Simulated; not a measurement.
## Simulated STM of Au(110)-(3x1)-S, longbridge site

Wanted: filled- and empty-state images of Au(110)-(3x1)-S, longbridge site.

Program: an electronic-structure code. Level of theory: plane-wave DFT, PBEsol, built-in PAW, in the first sound run; inputs show where later runs differ. Results are calculated unless marked as measured.

### 1. The structure

The cell holds 16 atoms: 15 Au and 1 S. Cell: a = 4.080 Å, b = 8.655 Å, c = 24.141 Å, α = 90.0°, β = 90.0°, γ = 90.0°. Vacuum lies along c.

### 2. Relaxing the slab

The structure is relaxed first, because levels and dipoles at a surface follow the positions of the outer atoms.

Contents of input.yaml:

```yaml
crystal:
  lattice:
    - [4.08, 0.0, 0.0]
    - [0.0, 8.6549870017, 0.0]
    - [0.0, 0.0, 24.1406933444]
  atoms:
    - { symbol: Au, position: [0.0, 0.0, 0.352102563] }
    - { symbol: Au, position: [0.0, 0.33333333, 0.352102563] }
    - { symbol: Au, position: [0.0, 0.66666667, 0.352102563] }
    - { symbol: Au, position: [0.5, 0.16666667, 0.4118563494] }
    - { symbol: Au, position: [0.5, 0.5, 0.4118563494] }
    - { symbol: Au, position: [0.5, 0.83333333, 0.4118563494] }
    - { symbol: Au, position: [0.0, 0.0, 0.4716101358] }
    - { symbol: Au, position: [0.0, 0.33333333, 0.4716101358] }
    - { symbol: Au, position: [0.0, 0.66666667, 0.4716101358] }
    - { symbol: Au, position: [0.5, 0.16666667, 0.5313639222] }
    - { symbol: Au, position: [0.5, 0.5, 0.5313639222] }
    - { symbol: Au, position: [0.5, 0.83333333, 0.5313639222] }
    - { symbol: Au, position: [0.0, 0.0, 0.5911177086] }
    - { symbol: Au, position: [0.0, 0.33333333, 0.5911177086] }
    - { symbol: Au, position: [0.0, 0.66666667, 0.5911177086] }
    - { symbol: S, position: [0.5, 0.0, 0.647897437] }
kpoints:
  mp_grid: { grid: [7, 4, 1] }
hamiltonian:
  xc: pbesol
scf:
  occupations: { method: fermi_dirac, width: 0.1 }
  convergence: { dr2_threshold: 1.0e-08 }
efield:
  axis: 3
  dipole_correction: true
  ramp_position: 0.97
  ramp_width: 0.06
relax:
  f_tol: 0.015
  max_steps: 90
  constraints: [{ sites: [0, 1, 2, 3, 4, 5] }]
output:
  write_potential: true
  write_density: true
  volumetric_format: npy
```

Run with:

```
$ dft run input.yaml --threads 4 --pin off --max-ram 12288MiB --backend cpu --events-out ev --progress --plain --runs-dir out
```

Numbers of over 12 decimals in the logs are rounded to 6 here.

Output:

```text
Engine: dft, aarch64-unknown-linux-gnu
Pseudopotentials: kind: paw
Pseudopotential: Au, paw, valence charge 19, recommended cutoff 420 eV (normal), Au.paw
Pseudopotential: S, paw, valence charge 6, recommended cutoff 420 eV (normal), S.paw
Functional definition: PBEsol
  exchange = pbesol_x
  correlation = pbesol_c
Crystal: 16 atoms, lattice volume = 852.465 Å³
Basis set: ecut = 420 eV, 16649 PW (Γ), exchange–correlation on 60×120×324 points (8 copies of the dense FFT grid, shifted against one another)
Bands: 175, of which v1, the nominal top of the filled ones, is band 146 counted from 1 (145 counted from 0)
Symmetry: 4 space group operations
Space group: Pmm2 (ITA 25), of the structure as read, at distance tolerance 9.5e-5 Å
k-points: 12 of 28
Non-local potential: Au, projectors of the file, l = 0: 3, l = 1: 2, l = 2: 2, l = 3: 1
Non-local potential: S, projectors of the file, l = 0: 2, l = 1: 2, l = 2: 2
PAW form: soft (Blöchl's): semilocal exchange-correlation on the pseudo side does not see the compensation charge
PAW frozen core: Au, regenerated for the run's functional, and the local potential with it (the file was generated under x = pbe(κ = 0.804, μ = 0.219515), c = pbe(β = 0.066725))
PAW frozen core: S, regenerated for the run's functional, and the local potential with it (the file was generated under x = pbe(κ = 0.804, μ = 0.219515), c = pbe(β = 0.066725))
PAW one-centre angular grid: Au, 590 points (default); XC on 64 Gauss nodes
PAW one-centre angular grid: S, 110 points (default); XC on 64 Gauss nodes
Initial density: superposition of atomic densities (neutral atoms: chi_scale 0, normalization atom), corrected by the library's trained network
Initial wavefunctions: pseudopotential atomic-orbital guess
Functional: x = pbesol(κ = 0.804, μ = 0.123457), c = pbesol(β = 0.046)
SCF iter   1: F=—  HF=-195985.804243 eV  |F-HF|=—  |Δ(HF+E_count)|=         —  Δρ=4.16e-3  dr2=5.12e-1  ethr=1.77e-3  p=-0.136 e·Å  D=-2.89e-2 V/Å  ΔV_dip=0.70 eV  dr2_dipole=1.60e-1  V_vac-E_F(+/−)=5.40/4.71 eV  ⟨swp⟩=7.8  Hψ=9251  notcnv=0  defer=128
efield: sawtooth ramp at fractional position 0.9700 (set: `efield.ramp_position`, or a place that a band, a saddle search or an elastic batch's reference lends), width 0.0600; the density the first Hamiltonian is built on has a dipole p = -0.136 e·Å; the dipole correction subtracts the counter field D = -2.89e-2 V/Å, which shifts the + side's vacuum level by +0.70 eV against the − side's; the planar-averaged density in the ramp window peaks in size at 7.5e-6 e/Å³
preconditioner: auto → LDOS  [metal: Δε(μ)=0.087 eV  Ē_g=8.590 eV  σ=0.100 eV  W_gap=0.21  n_scr=184 (ndim 8)  ℏωp=16.6 eV  f_vac=0.618  D(μ)=5.21/eV (n_scr^D=18)  β→1.0]
SCF iter   2: F=—  HF=-195985.802658 eV  |F-HF|=—  |Δ(HF+E_count)|=   1.59e-3  Δρ=3.75e-3  dr2=1.83e-1  ethr=1.76e-4  p=-0.065 e·Å  D=-1.39e-2 V/Å  ΔV_dip=0.33 eV  dr2_dipole=1.34e-2  V_vac-E_F(+/−)=5.54/5.21 eV  ⟨swp⟩=2.1  Hψ=3720  notcnv=0  defer=194
SCF iter   3: F=—  HF=-195985.764761 eV  |F-HF|=—  |Δ(HF+E_count)|=   3.79e-2  Δρ=9.08e-4  dr2=1.10e-2  ethr=6.30e-5  p=-0.094 e·Å  D=-2.00e-2 V/Å  ΔV_dip=0.48 eV  dr2_dipole=1.05e-3  V_vac-E_F(+/−)=5.50/5.01 eV  ⟨swp⟩=2.0  Hψ=3061  notcnv=0  defer=194
SCF iter   4: F=—  HF=-195985.762321 eV  |F-HF|=—  |Δ(HF+E_count)|=   2.44e-3  Δρ=1.64e-4  dr2=4.70e-4  ethr=3.78e-6  p=-0.090 e·Å  D=-1.91e-2 V/Å  ΔV_dip=0.46 eV  dr2_dipole=5.98e-5  V_vac-E_F(+/−)=5.51/5.04 eV  ⟨swp⟩=3.3  Hψ=3683  notcnv=0  defer=194
SCF iter   5: F=—  HF=-195985.762327 eV  |F-HF|=—  |Δ(HF+E_count)|=   5.65e-6  Δρ=6.65e-5  dr2=5.21e-5  ethr=1.61e-7  p=-0.091 e·Å  D=-1.92e-2 V/Å  ΔV_dip=0.46 eV  dr2_dipole=6.26e-7  V_vac-E_F(+/−)=5.51/5.04 eV  ⟨swp⟩=2.1  Hψ=3062  notcnv=0  defer=194
SCF iter   6: F=—  HF=-195985.762311 eV  |F-HF|=—  |Δ(HF+E_count)|=   1.55e-5  Δρ=2.34e-5  dr2=6.00e-6  ethr=1.79e-8  p=-0.091 e·Å  D=-1.92e-2 V/Å  ΔV_dip=0.46 eV  dr2_dipole=2.15e-7  V_vac-E_F(+/−)=5.51/5.04 eV  ⟨swp⟩=2.1  Hψ=3018  notcnv=0  defer=194
SCF iter   7: F=—  HF=-195985.763173 eV  |F-HF|=—  |Δ(HF+E_count)|=   8.62e-4  Δρ=6.72e-6  dr2=6.88e-7  ethr=2.06e-9  p=-0.091 e·Å  D=-1.93e-2 V/Å  ΔV_dip=0.47 eV  dr2_dipole=4.29e-8  V_vac-E_F(+/−)=5.51/5.04 eV  ⟨swp⟩=2.1  Hψ=3148  notcnv=0  defer=188
SCF iter   8: F=—  HF=-195985.763175 eV  |F-HF|=—  |Δ(HF+E_count)|=   1.51e-6  Δρ=2.13e-6  dr2=3.79e-8  ethr=2.37e-10  p=-0.091 e·Å  D=-1.93e-2 V/Å  ΔV_dip=0.46 eV  dr2_dipole=6.87e-10  V_vac-E_F(+/−)=5.51/5.04 eV  ⟨swp⟩=2.2  Hψ=2936  notcnv=0  defer=188
SCF iter   9: F=-195985.763175 eV  HF=-195985.763175 eV  |F-HF|=1.17e-7  |Δ(HF+E_count)|=   3.98e-7  Δρ=7.70e-7  dr2=5.73e-9  ethr=3.44e-12  p=-0.091 e·Å  D=-1.93e-2 V/Å  ΔV_dip=0.46 eV  dr2_dipole=2.44e-11  V_vac-E_F(+/−)=5.51/5.04 eV  ⟨swp⟩=10.7  Hψ=14774  notcnv=0
SCF 1 converged in 9 iterations: F = -195985.763175 eV  dr2 = 5.73e-9
  greatest PAW one-centre occupation: 1.001 electrons in one spin orbital (limit 2), on the Au atom at site 12 (counted from 0), in its partial waves of l = 0
relax step   1: F+E_penalty+E_count = -195985.76317544 eV  Δ(F+E_penalty+E_count) = +0.000e0 eV  max|allowed force component| = 9.685e-1 eV/Å  Δτ_max = 0.0000 Å  (9 SCF iters, accepted)
Initial density: handed on by an earlier stage of this run
Initial wavefunctions: those handed on with the density
iter 1 solved again at ethr=1.20e-4 eV; its pass at ethr=3.10e-3 eV (dr2=3.48e-1 eV) is discarded
SCF iter   1: F=—  HF=-195985.947153 eV  |F-HF|=—  |Δ(HF+E_count)|=         —  Δρ=3.73e-3  dr2=3.00e-1  ethr=1.20e-4  p=-0.091 e·Å  D=-1.93e-2 V/Å  ΔV_dip=0.46 eV  dr2_dipole=7.55e-2  V_vac-E_F(+/−)=5.48/5.01 eV  ⟨swp⟩=2.0  Hψ=7911  notcnv=0  defer=194
efield: sawtooth ramp at fractional position 0.9700 (set: `efield.ramp_position`, or a place that a band, a saddle search or an elastic batch's reference lends), width 0.0600; the density the first Hamiltonian is built on has a dipole p = -0.091 e·Å; the dipole correction subtracts the counter field D = -1.93e-2 V/Å, which shifts the + side's vacuum level by +0.46 eV against the − side's; the planar-averaged density in the ramp window peaks in size at 8.3e-6 e/Å³
preconditioner: auto → LDOS  [metal: Δε(μ)=0.046 eV  Ē_g=8.713 eV  σ=0.100 eV  W_gap=0.11  n_scr=184 (ndim 8)  ℏωp=16.6 eV  f_vac=0.622  D(μ)=5.36/eV (n_scr^D=22)  β→1.0]
SCF iter   2: F=—  HF=-195985.935525 eV  |F-HF|=—  |Δ(HF+E_count)|=   1.16e-2  Δρ=2.24e-3  dr2=8.08e-2  ethr=1.03e-4  p=-0.069 e·Å  D=-1.47e-2 V/Å  ΔV_dip=0.36 eV  dr2_dipole=1.65e-3  V_vac-E_F(+/−)=5.43/5.07 eV  ⟨swp⟩=2.0  Hψ=3269  notcnv=0  defer=194
[...]
SCF iter   1: F=—  HF=-195985.971730 eV  |F-HF|=—  |Δ(HF+E_count)|=         —  Δρ=5.36e-4  dr2=2.71e-3  ethr=6.57e-6  p=-0.061 e·Å  D=-1.30e-2 V/Å  ΔV_dip=0.31 eV  dr2_dipole=3.70e-4  V_vac-E_F(+/−)=5.38/5.06 eV  ⟨swp⟩=3.5  Hψ=6033  notcnv=0  defer=193
efield: sawtooth ramp at fractional position 0.9700 (set: `efield.ramp_position`, or a place that a band, a saddle search or an elastic batch's reference lends), width 0.0600; the density the first Hamiltonian is built on has a dipole p = -0.061 e·Å; the dipole correction subtracts the counter field D = -1.30e-2 V/Å, which shifts the + side's vacuum level by +0.31 eV against the − side's; the planar-averaged density in the ramp window peaks in size at 6.3e-6 e/Å³
preconditioner: auto → LDOS  [metal: Δε(μ)=0.011 eV  Ē_g=8.727 eV  σ=0.100 eV  W_gap=0.03  n_scr=184 (ndim 8)  ℏωp=16.6 eV  f_vac=0.622  D(μ)=5.51/eV (n_scr^D=22)  β→1.0]
SCF iter   2: F=—  HF=-195985.971656 eV  |F-HF|=—  |Δ(HF+E_count)|=   7.33e-5  Δρ=2.99e-4  dr2=1.51e-3  ethr=9.32e-7  p=-0.058 e·Å  D=-1.24e-2 V/Å  ΔV_dip=0.30 eV  dr2_dipole=6.19e-6  V_vac-E_F(+/−)=5.36/5.07 eV  ⟨swp⟩=2.3  Hψ=4039  notcnv=0  defer=193
SCF iter   3: F=—  HF=-195985.971218 eV  |F-HF|=—  |Δ(HF+E_count)|=   4.38e-4  Δρ=8.11e-5  dr2=1.19e-4  ethr=5.19e-7  p=-0.059 e·Å  D=-1.24e-2 V/Å  ΔV_dip=0.30 eV  dr2_dipole=2.62e-6  V_vac-E_F(+/−)=5.37/5.07 eV  ⟨swp⟩=2.9  Hψ=3700  notcnv=0  defer=193
SCF iter   4: F=—  HF=-195985.971222 eV  |F-HF|=—  |Δ(HF+E_count)|=   3.51e-6  Δρ=2.29e-5  dr2=7.43e-6  ethr=4.10e-8  p=-0.059 e·Å  D=-1.25e-2 V/Å  ΔV_dip=0.30 eV  dr2_dipole=4.81e-7  V_vac-E_F(+/−)=5.37/5.07 eV  ⟨swp⟩=2.9  Hψ=4034  notcnv=0  defer=193
SCF iter   5: F=—  HF=-195985.972084 eV  |F-HF|=—  |Δ(HF+E_count)|=   8.62e-4  Δρ=3.88e-6  dr2=2.90e-7  ethr=2.55e-9  p=-0.059 e·Å  D=-1.24e-2 V/Å  ΔV_dip=0.30 eV  dr2_dipole=1.26e-8  V_vac-E_F(+/−)=5.37/5.07 eV  ⟨swp⟩=2.6  Hψ=3290  notcnv=0  defer=193
SCF iter   6: F=—  HF=-195985.972085 eV  |F-HF|=—  |Δ(HF+E_count)|=   1.15e-6  Δρ=1.46e-6  dr2=2.55e-8  ethr=9.96e-11  p=-0.059 e·Å  D=-1.24e-2 V/Å  ΔV_dip=0.30 eV  dr2_dipole=4.40e-11  V_vac-E_F(+/−)=5.37/5.07 eV  ⟨swp⟩=2.4  Hψ=3067  notcnv=0  defer=193
SCF iter   7: F=-195985.972085 eV  HF=-195985.972085 eV  |F-HF|=6.30e-8  |Δ(HF+E_count)|=   2.10e-7  Δρ=4.44e-7  dr2=1.45e-9  ethr=3.44e-12  p=-0.059 e·Å  D=-1.24e-2 V/Å  ΔV_dip=0.30 eV  dr2_dipole=1.81e-10  V_vac-E_F(+/−)=5.37/5.07 eV  ⟨swp⟩=10.2  Hψ=14283  notcnv=0
SCF 5 converged in 7 iterations: F = -195985.972085 eV  dr2 = 1.45e-9
relax step   5: F+E_penalty+E_count = -195985.97208496 eV  Δ(F+E_penalty+E_count) = -1.623e-3 eV  max|allowed force component| = 3.911e-3 eV/Å  Δτ_max = 0.0231 Å  (7 SCF iters, accepted)
NSCF: frozen V_eff on 12 k-points
the search or the solves at the SCF's close may have found levels that the self-consistency loop had missed (the run counts none). By its estimate they hold under 1e-12 electrons; where the run keeps them, the occupations were computed again with them
the band table was solved once a step of the walk had ended and its energy, with any forces and stress, was formed, with the checks that follow a solve (10810 applications of the Hamiltonian). They found nothing against the state; the energy, forces and stress were not computed again (output.eigenvalues in the input reference)
WARN: The input density's exchange-correlation potential varies sharply where the density is thin. Do not read a vacuum level from v_tot or v_xc, or from such a field of the output density. On a cell that repeats whose density bears no net charge and no dipole along the vacuum's axis use v_es (v_loc + v_h of the components); under efield.dipole_correction with no amplitude use v_es + v_field, which holds any external [...]
SCF converged after 7 iterations
Free energy (F): -195985.972085 eV
Harris-Foulkes:  -195985.972085 eV  (|F-HF|=6.30e-8)
Internal energy: -195985.796509 eV  (E = F + TS)
E sigma→0 (E₀):  -195985.884297 eV
Entropy (-TS):   -0.175576 eV (-10.973 meV/atom)
Fermi energy:    2.689269 eV
Dipole field:    D = -0.012452 V/Å  (p = -0.058659 e·Å, saw-weighted, corrected)
Work function:   Φ+ = 5.3656 eV   Φ− = 5.0650 eV
Levels:          The Fermi level and band energies are counted from a zero that moves with the ramp; work functions are not
--- Per-component energies (eV) ---
  E_band       = -8143.152907
  E_kinetic    = 9168.994335
  E_local      = -448371.851910  (includes V_loc(G=0)·N_el)
  E_nonlocal   = 1196.983835
  E_hartree    = 219760.274204
  E_xc         = -3482.834733
  E_vxc        = -4190.014982  (∫ρ·V_xc dr)
  E_paw        = -144073.402242  (= ΣΔE_a)
  E_vpaw       = -5465.672882  (= ΣTr[D̂ρ^β])
  E_aug_tail   = 0.021202  (compensation charges beyond the density's cutoff)
  E_efield     = 0.000365  (sawtooth field / dipole correction)
  E_vefield    = -2.159985  (∫n·V_field dr)
  E_ewald      = 169811.314300
  E_core_change = 4.704136  (= ΣΔE_core)
  E_smearing   = -0.175576  (= −TS)
  E_closure    = -0.000000  (closes the sum)
  Σ components = -195985.972085   (vs F -195985.972085, Δ=0.00e0)
--- Forces (eV/Å), atoms counted from 1 ---
  atom   1  Au     0.00000000     0.00000000     0.57616316
  atom   2  Au     0.00000000     0.03081270     0.45373464
  atom   3  Au     0.00000000    -0.03081270     0.45373464
  atom   4  Au    -0.00000000    -0.07071305    -0.47372562
  atom   5  Au    -0.00000000     0.00000000    -0.52977795
  atom   6  Au    -0.00000000     0.07071305    -0.47372562
  atom   7  Au    -0.00000000     0.00000000    -0.00114580
  atom   8  Au    -0.00000000    -0.00092669     0.00063642
  atom   9  Au     0.00000000     0.00092669     0.00063642
  atom  10  Au     0.00000000     0.00198132    -0.00204535
  atom  11  Au    -0.00000000     0.00000000    -0.00106055
  atom  12  Au    -0.00000000    -0.00198132    -0.00204535
  atom  13  Au    -0.00000000     0.00000000    -0.00391064
  atom  14  Au     0.00000000    -0.00055292    -0.00013160
  atom  15  Au    -0.00000000     0.00055292    -0.00013160
  atom  16  S      0.00000000     0.00000000     0.00278621
  max |Σ_I F_I| component: 8.58e-6 eV/Å
--- Band table (eV; the first three rows and the last of 12) ---
  k-point 0: bands = [... 142 lower, 1.4177, 1.5702, 2.2927, 2.6750, 3.2328, 3.3052, 4.1661, 5.4987, ... 25 higher]
  k-point 1: bands = [... 142 lower, 1.5669, 1.8022, 2.3141, 2.7564, 3.2344, 3.6190, 4.2765, 4.4762, ... 25 higher]
  k-point 2: bands = [... 142 lower, 1.9025, 2.6933, 2.7806, 2.8193, 3.1310, 3.6281, 3.8032, 4.0461, ... 25 higher]
  k-point 11: bands = [... 142 lower, 1.7770, 2.0680, 2.1656, 2.8759, 3.0452, 3.1706, 3.4413, 3.6357, ... 25 higher]
--- Relaxed structure (5 steps of the walk, 5 accepted, 0 SCFs on fresh bases) ---
  F+E_penalty+E_count = -195985.97208496 eV   max|allowed force component| = 3.911e-3 eV/Å
  atoms:
    - { symbol: Au, position: [0.0, 0.0, 0.352103] }
    - { symbol: Au, position: [0.0, 0.33333333, 0.352103] }
    - { symbol: Au, position: [0.0, 0.66666667, 0.352103] }
    - { symbol: Au, position: [0.5, 0.16666667, 0.411856] }
    - { symbol: Au, position: [0.5, 0.5, 0.411856] }
    - { symbol: Au, position: [0.5, 0.83333333, 0.411856] }
    - { symbol: Au, position: [1.5912163204912676e-18, 0.0, 0.473225] }
    - { symbol: Au, position: [-8.799900490296973e-19, 0.331433, 0.470717] }
    - { symbol: Au, position: [-8.799900490296984e-19, 0.668567, 0.470717] }
    - { symbol: Au, position: [0.5, 0.167407, 0.533417] }
    - { symbol: Au, position: [0.5, 0.5, 0.532840] }
    - { symbol: Au, position: [0.5, 0.832593, 0.533417] }
    - { symbol: Au, position: [4.913055759810284e-18, 0.0, 0.596104] }
    - { symbol: Au, position: [-3.837442594015396e-18, 0.338789, 0.587223] }
    - { symbol: Au, position: [-3.837442594015397e-18, 0.661211, 0.587223] }
    - { symbol: S, position: [0.5, 0.0, 0.642215] }
```

Wall time 6 min (4 threads of Arm Neoverse V1, shared host); peak memory 3.4 GiB.

This run has no spin polarisation although its electron count is odd.

Relaxation path:

| step | energy less that of the first step (eV) | largest force component (eV/Å) |
| --- | --- | --- |
| 1 | 0.0000 | 0.9685 |
| 2 | -0.1525 | 0.3813 |
| 3 | -0.2048 | 0.1569 |
| 4 | -0.2073 | 0.0685 |
| 5 | -0.2089 | 0.0039 |

The run keeps the 4 symmetry operations that it works with, so distortions that break them were not tested.

The atoms that moved most (Å):

| atom | dx | dy | dz | length |
| --- | --- | --- | --- | --- |
| S16 | 0.000 | 0.000 | -0.137 | 0.137 |
| Au13 | 0.000 | 0.000 | 0.120 | 0.120 |
| Au14 | 0.000 | 0.047 | -0.094 | 0.105 |
| Au15 | 0.000 | -0.047 | -0.094 | 0.105 |
| Au10 | 0.000 | 0.006 | 0.050 | 0.050 |
| Au12 | 0.000 | -0.006 | 0.050 | 0.050 |
| Au7 | 0.000 | 0.000 | 0.039 | 0.039 |
| Au11 | 0.000 | 0.000 | 0.036 | 0.036 |

This step gave:

```yaml
energy_at_zero_smearing: -195985.8843 eV
work_function_upper_face: 5.366 eV
work_function_lower_face: 5.065 eV
dipole_along_the_normal: -0.05866 e·Å
step_between_the_vacuum_levels: 0.3006 eV
```

The relaxation took 5 steps and lowered the energy by 0.21 eV; the largest force on the free atoms ends at 0.0039 eV/Å.

The work function of the upper face is 5.37 eV.

(Part 1 of 3 ends here.)

[Logs are printed without paths, hosts, clocks, repeated set-up lines and the standing remarks that a program may print on its own settings, such as how far it seeks lower states.]

[Hosts, paths, dates, database ids (printed as entryN), source tags and the programs' standing remarks are cut or masked in the printed files.]
